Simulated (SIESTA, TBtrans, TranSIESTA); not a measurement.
# Green-function transport: 5 Os atoms in a W chain, part 5 of 6

Wanted: T(E) and the current-voltage curve of 5 Os atoms in a W chain. The current runs along the third cell vector; the first and last atoms are layers of the leads.

SIESTA 5.4.2, TranSIESTA 5.4.2 and TBtrans 5.4.2; PBEsol, numerical atomic orbitals (DZP), PseudoDojo norm-conserving files converted to PSML; Green functions with half-infinite leads (the session's first sound run).

So far, transmission at the Fermi level: step 4 (transmission at zero bias) 5.37; step 6 (bias -0.3 V) 5.34. Also open channels of the lead: step 4 6.00.

## Step 7: Self-consistent junction under bias

This step: PBEsol, numerical atomic orbitals (DZP), PseudoDojo norm-conserving files converted to PSML; open system by non-equilibrium Green functions (TranSIESTA 5.4.2).

The bias moves on to -0.6 V from the last converged density.

DEV.fdf reads:

```
SystemLabel DEV
NumberOfAtoms 17
NumberOfSpecies 2
%block ChemicalSpeciesLabel
  1 74 W
  2 76 Os
%endblock ChemicalSpeciesLabel
LatticeConstant 1.0 Ang
%block LatticeVectors
  9.000000 0.000000 0.000000
  0.000000 9.000000 0.000000
  0.000000 0.000000 38.371200
%endblock LatticeVectors
AtomicCoordinatesFormat Ang
%block AtomicCoordinatesAndAtomicSpecies
  4.500000 4.500000 1.125000 1
  4.500000 4.500000 3.375000 1
  4.500000 4.500000 5.625000 1
  4.500000 4.500000 7.875000 1
  4.500000 4.500000 10.125000 1
  4.500000 4.500000 12.375000 1
  4.500000 4.500000 14.625600 2
  4.500000 4.500000 16.905600 2
  4.500000 4.500000 19.185600 2
  4.500000 4.500000 21.465600 2
  4.500000 4.500000 23.745600 2
  4.500000 4.500000 25.996200 1
  4.500000 4.500000 28.246200 1
  4.500000 4.500000 30.496200 1
  4.500000 4.500000 32.746200 1
  4.500000 4.500000 34.996200 1
  4.500000 4.500000 37.246200 1
%endblock AtomicCoordinatesAndAtomicSpecies
XC.Functional GGA
XC.Authors PBEsol
PAO.BasisSize DZP
PAO.EnergyShift 0.01 Ry
PAO.SplitNorm 0.15
Mesh.Cutoff 300 Ry
ElectronicTemperature 300 K
Spin non-polarized
MaxSCFIterations 120
SCF.MustConverge true
SCF.DM.Tolerance 0.002
SCF.H.Tolerance 0.03 eV
TS.SCF.DM.Tolerance 0.0001
TS.SCF.H.Tolerance 3.675e-04 Ry
SCF.Mixer.Method Pulay
SCF.Mixer.Weight 0.1
SCF.Mixer.History 4
WriteMullikenPop 1
%block kgrid.MonkhorstPack
  1 0 0 0.0
  0 1 0 0.0
  0 0 4 0.0
%endblock kgrid.MonkhorstPack
%block TS.Elecs
  Left
  Right
%endblock TS.Elecs
%block TS.Elec.Left
  HS ELEC.TSHS
  DM-init bulk
  chemical-potential Left
  semi-inf-direction -A3
  electrode-position 1
  bulk true
  Eta 0.0001 eV
  Out-of-core true
  tbt.Out-of-core false
%endblock TS.Elec.Left
%block TS.Elec.Right
  HS ELEC.TSHS
  DM-init bulk
  chemical-potential Right
  semi-inf-direction +A3
  electrode-position end -1
  bulk true
  Eta 0.0001 eV
  Out-of-core true
  tbt.Out-of-core false
%endblock TS.Elec.Right
%block TS.ChemPots
  Left
  Right
%endblock TS.ChemPots
%block TS.ChemPot.Left
  mu V/2
  contour.eq
    begin
      C-Left
      T-Left
    end
%endblock TS.ChemPot.Left
%block TS.Contour.C-Left
  part circle
  from -110.0 eV + V/2 to -10 kT + V/2
  points 40
  method g-legendre
%endblock TS.Contour.C-Left
%block TS.Contour.T-Left
  part tail
  from prev to inf
  points 10
  method g-fermi
%endblock TS.Contour.T-Left
%block TS.ChemPot.Right
  mu -V/2
  contour.eq
    begin
      C-Right
      T-Right
    end
%endblock TS.ChemPot.Right
%block TS.Contour.C-Right
  part circle
  from -110.0 eV - V/2 to -10 kT - V/2
  points 40
  method g-legendre
%endblock TS.Contour.C-Right
%block TS.Contour.T-Right
  part tail
  from prev to inf
  points 10
  method g-fermi
%endblock TS.Contour.T-Right
TS.Elecs.Neglect.Principal true
TS.Contours.Eq.Pole 2.5 eV
%block TS.Contours.nEq
  neq
%endblock TS.Contours.nEq
%block TS.Contour.nEq.neq
  part line
  from -|V|/2 - 5 kT to |V|/2 + 5 kT
  delta 0.02 eV
  method mid-rule
%endblock TS.Contour.nEq.neq
SaveElectrostaticPotential true
DM.UseSaveDM true
SolutionMethod transiesta
TS.Voltage -0.6 eV
TS.SCF.dQ.Converge false
TS.Contours.nEq.Eta 0.005 eV
```

On the command line:

```console
$ OMP_NUM_THREADS=1 mpirun -n 4 siesta DEV.fdf > main.scf-0.6.out
```

What it wrote:

```text
[set-up: chosen lines alone; mixer, timer, moment and ruler lines and repeats of a warning are left out throughout]
                           *  WELCOME TO SIESTA  *
reinit: Reading from file DEV.fdf
reinit: System Label: DEV
Semicore shell(s) with  8 electrons included in the valence for W
Semicore shell(s) with  8 electrons included in the valence for Os
# WARNING: This information might be incomplete!
siesta: System type = chain
initatomlists: Number of atoms, orbitals, and projectors:     17   323   544
redata: Spin configuration                          = none
redata: Mesh Cutoff                                 =   300.0000 Ry
redata: Max. number of SCF Iter                     =      120
Total number of electrons:   248.000000
siesta: k-grid: Number of k-points = 3
ts: Voltage                                         =   -0.6000 Volts
ts: Electronic temperature                          =  300.000000 K
ts: Solution method                                 =    BTD
ts:           >> Electrodes <<
ts: >> Left
ts:   Semi-infinite direction for electrode         = negative wrt. E3
ts:   Chemical shift                                =   -0.300000 eV
ts:   Electronic temperature                        =  300.000000 K
ts:   Bulk H, S in electrode region                 =    T
ts: >> Right
ts:   Semi-infinite direction for electrode         = positive wrt. E3
ts:   Chemical shift                                =    0.300000 eV
ts:   Electronic temperature                        =  300.000000 K
ts:   Bulk H, S in electrode region                 =    T
ts:            >> Residual contour <<
ts:    Number of poles                              =   16
ts:    Number of poles                              =   16
ts:          >> Equilibrium contour <<
ts:         >> non-Equilibrium contour <<
 Left principal cell is perfect!
 Right principal cell is perfect!
Attempting to read DM, EDM from TSDE file... Succeeded...
                     *  WELCOME TO TRANSIESTA  *
InitMesh: MESH = 96 x 96 x 400 = 3686400
InitMesh: Mesh cutoff (required, used) =   300.000   300.339 Ry
[...]
transiesta: Charge distribution, target =    248.00000
Total charge                  [Q]  :    248.02313
Device                        [D]  :    134.60258
Left                          [E1] :    54.55417
Left                 / device [C1] :     1.44351
Right                         [E2] :    54.55417
Right                / device [C2] :     1.42287
Other                         [O]  :      1.44583
Excess charge                [dQ]  :  2.31317E-02
ts-q:         D        E1        C1        E2        C2         dQ
ts-q:   134.946    54.554     1.391    54.554     1.412  0.303E+00
[...]
iscf     Eharris(eV)        E_KS(eV)     FreeEng(eV)     dDmax    Ef(eV) dHmax(eV)
ts-scf:    1   -45607.064144   -45610.869284   -45610.869284  0.180972 -3.742714  7.115673
ts-q:   128.782    54.554     1.084    54.554     1.424 -0.616E+01
ts-scf:    2   -45103.821294   -45478.677630   -45478.677630  0.730644 -3.742714 67.383424
[... further lines left out ...]
ts-scf:  118   -45607.540294   -45609.285608   -45609.285608  0.105676 -3.742714  7.741380
ts-q:   134.534    54.554     1.424    54.554     1.388 -0.998E-01
ts-scf:  119   -45608.551720   -45609.753987   -45609.753987  0.093932 -3.742714  1.418377
ts-q:   134.660    54.554     1.460    54.554     1.392  0.653E-01
ts-scf:  120   -45614.162758   -45612.154852   -45612.154852  0.059858 -3.742714  2.881631
SCF_NOT_CONV: SCF did not converge in maximum number of steps (required).
[...]
Stopping Program from Node:    3
```

Run time: 2.4 min. Hardware: 4 MPI ranks of Arm Neoverse V1, shared host; peak memory 1.2 GiB.

No converged result was reached; the numbers in the log don't describe the system.

Under bias the cycle did not settle; smaller steps in voltage or gentler mixing are the usual cure. The sweep ends here.

## Step 8: The electrode run with other settings

This step: PBEsol, numerical atomic orbitals (DZP), SPMS norm-conserving files converted to PSML; periodic bulk run (SIESTA 5.4.2).

System of this step: principal layer of the lead. The cell holds 4 atoms: 4 W. Cell: a = 9.000 Å, b = 9.000 Å, c = 9.000 Å, α = 90.0°, β = 90.0°, γ = 90.0°. Vacuum lies along a and b. The structure's axis is c.

ELEC.fdf reads:

```
SystemLabel ELEC
NumberOfAtoms 4
NumberOfSpecies 2
%block ChemicalSpeciesLabel
  1 74 W
  2 76 Os
%endblock ChemicalSpeciesLabel
LatticeConstant 1.0 Ang
%block LatticeVectors
  9.000000 0.000000 0.000000
  0.000000 9.000000 0.000000
  0.000000 0.000000 9.000000
%endblock LatticeVectors
AtomicCoordinatesFormat Ang
%block AtomicCoordinatesAndAtomicSpecies
  4.500000 4.500000 1.125000 1
  4.500000 4.500000 3.375000 1
  4.500000 4.500000 5.625000 1
  4.500000 4.500000 7.875000 1
%endblock AtomicCoordinatesAndAtomicSpecies
XC.Functional GGA
XC.Authors PBEsol
PAO.BasisSize DZP
PAO.EnergyShift 0.01 Ry
PAO.SplitNorm 0.15
Mesh.Cutoff 300 Ry
ElectronicTemperature 300 K
Spin non-polarized
MaxSCFIterations 200
SCF.MustConverge true
SCF.DM.Tolerance 0.0001
SCF.H.Tolerance 0.001 eV
SCF.Mixer.Method Pulay
SCF.Mixer.Weight 0.1
SCF.Mixer.History 10
WriteMullikenPop 1
%block kgrid.MonkhorstPack
  1 0 0 0.0
  0 1 0 0.0
  0 0 34 0.0
%endblock kgrid.MonkhorstPack
Diag.ParallelOverK true
TS.HS.Save true
TS.DE.Save true
```

On the command line:

```console
$ OMP_NUM_THREADS=1 mpirun -n 4 siesta ELEC.fdf > main.v0.lead.out
```

What it wrote:

```text
[set-up: chosen lines alone; mixer, timer, moment and ruler lines and repeats of a warning are left out throughout]
                           *  WELCOME TO SIESTA  *
reinit: Reading from file ELEC.fdf
reinit: System Label: ELEC
Semicore shell(s) with  8 electrons included in the valence for W
Semicore shell(s) with  8 electrons included in the valence for Os
%block PAO.Basis                 # Define Basis set
# WARNING: This information might be incomplete!
W                     5                    # Species label, number of l-shells
 n=5   0   1                         # n, l, Nzeta
   2.777
   1.000
 n=6   0   2                         # n, l, Nzeta
   5.201      3.737
   1.000      1.000
 n=5   1   1                         # n, l, Nzeta
   3.300
   1.000
 n=6   1   1                         # n, l, Nzeta
   5.201
   1.000
 n=5   2   2                         # n, l, Nzeta
   5.647      3.917
   1.000      1.000
Os                    5                    # Species label, number of l-shells
 n=5   0   1                         # n, l, Nzeta
   2.625
   1.000
 n=6   0   2                         # n, l, Nzeta
   4.781      3.400
   1.000      1.000
 n=5   1   1                         # n, l, Nzeta
   3.101
   1.000
 n=6   1   1                         # n, l, Nzeta
   4.781
   1.000
 n=5   2   2                         # n, l, Nzeta
   5.057      3.459
   1.000      1.000
%endblock PAO.Basis
siesta: System type = chain
initatomlists: Number of atoms, orbitals, and projectors:      4    76   128
redata: Spin configuration                          = none
redata: Mesh Cutoff                                 =   300.0000 Ry
redata: Max. number of SCF Iter                     =      200
Total number of electrons:    56.000000
siesta: k-grid: Number of k-points = 18
Attempting to read DM from file... Failed...
InitMesh: MESH = 96 x 96 x 96 = 884736
InitMesh: Mesh cutoff (required, used) =   300.000   314.456 Ry
[...]
iscf     Eharris(eV)        E_KS(eV)     FreeEng(eV)     dDmax    Ef(eV) dHmax(eV)
   scf:    1    -8226.809312    -8190.340536    -8190.353178  1.984392  2.022132 21.267415
   scf:    2    -8204.946677    -8197.889295    -8197.903761  0.356196  1.188310 16.941876
   scf:    3    -8216.171954    -8209.782011    -8209.799687  1.072079 -2.018788  1.601587
   scf:    4    -8209.434261    -8209.706219    -8209.723425  0.137683 -2.690027  1.934286
   scf:    5    -8209.973555    -8209.942152    -8209.957624  0.172493 -2.075185  0.606712
   scf:    6    -8209.963717    -8209.953633    -8209.969373  0.015178 -2.128825  0.383270
   scf:    7    -8209.959654    -8209.961018    -8209.976013  0.023724 -2.246478  0.131920
   scf:    8    -8209.961732    -8209.961419    -8209.976420  0.004201 -2.231572  0.086714
   scf:    9    -8209.960724    -8209.961445    -8209.977324  0.005802 -2.225544  0.022710
mix: Pulay -- inversion failed, > SVD [rank/size] 6 / 8
   scf:   10    -8209.961752    -8209.961610    -8209.977390  0.000993 -2.226516  0.005097
   scf:   11    -8209.961607    -8209.961609    -8209.977390  0.000014 -2.226564  0.005151
   scf:   12    -8209.961661    -8209.961636    -8209.977392  0.000331 -2.227777  0.001427
   scf:   13    -8209.961507    -8209.961575    -8209.977382  0.000563 -2.226333  0.009680
   scf:   14    -8209.961690    -8209.961635    -8209.977392  0.000533 -2.227625  0.000632
   scf:   15    -8209.961584    -8209.961610    -8209.977390  0.000233 -2.227095  0.003855
   scf:   16    -8209.961649    -8209.961630    -8209.977392  0.000187 -2.227604  0.000194
   scf:   17    -8209.961627    -8209.961628    -8209.977392  0.000015 -2.227560  0.000483
SCF Convergence by DM+H criterion
max |DM_out - DM_in|         :     0.0000150068
max |H_out - H_in|      (eV) :     0.0004830372
SCF cycle converged after 17 iterations
[...]
siesta: E_KS(eV) =            -8209.9616
[...]
Max    0.000000    constrained
[...]
siesta: Final energy (eV):
siesta:  Band Struct. =   -1664.525044
siesta:       Kinetic =    2237.777853
siesta:       Hartree =    5957.939117
siesta:         Edftu =       0.000000
siesta:       Eso     =       0.000000
siesta:    Ext. field =       0.000000
siesta:         Exch. =   -1608.407839
siesta:         Corr. =    -121.934698
siesta:     Bulk bias =       0.000000
siesta:   Exch.-corr. =   -1730.342538
siesta:  Ion-electron =  -14576.609074
siesta:       Ion-ion =     -98.726986
siesta:       Ekinion =       0.000000
siesta: D3 dispersion =       0.000000
siesta:         Total =   -8209.961628
siesta:         Fermi =      -2.227560
[...]
WARNING: BASIS_ENTHALPY and BASIS_HARRIS_ENTHALPY files are deprecated. They will be removed in future releases.
[...]
Mulliken Atomic Populations:
Atom #   charge [q] valence [e]  Species
     1     0.000000   14.000000  W
     2     0.000000   14.000000  W
     3    -0.000000   14.000000  W
     4    -0.000000   14.000000  W
--------------------
 Total     0.000000
[...]
Job completed
Job completed
```

The job ended after 5.4 s (4 MPI ranks; peak memory 0.75 GiB).

The run finished with changed settings (eta = 0.01 and pseudo = "spms-pbe-1.0"); it serves as a test.

(Part 5 of 6 ends here.)

[Logs are printed without paths, hosts, clocks, repeated set-up lines and the standing remarks that a program may print on its own settings, such as how far it seeks lower states.]

[Hosts, paths, dates, database ids (printed as entryN), source tags and the programs' standing remarks are cut or masked in the printed files.]

[The hand estimate by Mott's formula is printed only where it lies within 25 % of the full integral.]
